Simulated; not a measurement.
# Is the response still linear at 0.3 V/Å? 1T-MgBr2 6 layers, AA

The dipole of a slab grows in proportion to a weak field along its normal. Does the weak-field slope carry to a strong field?

Set-up. Plane waves with PAW datasets (the program's set soft_2), PBE-D3(BJ); atoms held at their relaxed places, 18 Å of vacuum, dipole correction, cell area 12.64 Å², 12×12 k-points, smearing 0.02585 eV. Without field the slab has a gap of 4.47 eV.

| run | field (V/Å) | dipole (e·Å) |
| --- | --- | --- |
| run 1 | −0.10 | −0.18163 |
| run 2 | 0.00 | 0.00000 |
| run 3 | 0.10 | 0.18163 |
| run 4 | 0.30 | ? |

Q: Estimate the withheld value from the rows shown.

A least-squares line through the 3 rows shown has slope 1.816300 and intercept 0.000000; no row lies more than 0.00001 e·Å off it. A perfect conductor with that slope would be 180.95 × 1.81630 / 12.64 = 26.00 Å thick. At 0.30 it gives 1.816300 × 0.30 + 0.000000 = 0.54489 e·Å, beyond the rows fitted. Rounding and scatter of the rows alone allow about ±0.00001 e·Å there.

The run itself gives 0.54506 e·Å: a miss of +0.00017 e·Å. That is under 1 % of the induced dipole, so the response is still linear.

**Limits.** Ions are held, so this is the electronic response. Of the series that stay linear within 1 %, this collection keeps about one in seven, and it keeps all that bend.

Wall times in the study that this comes from, which may hold more runs than are used here (PBE-D3(BJ), MgBr2, 18 atoms, k-mesh 12×12×1, cutoff 420 eV), all on 4 threads of Arm Neoverse V1, shared host:

| run | runs | wall time |
| --- | --- | --- |
| cell relaxation | 1 | 8 min |
| SCF, bands and DOS | 1 | 1.8 min |
| SCF and bands | 4 | 1.8 to 2 min each |
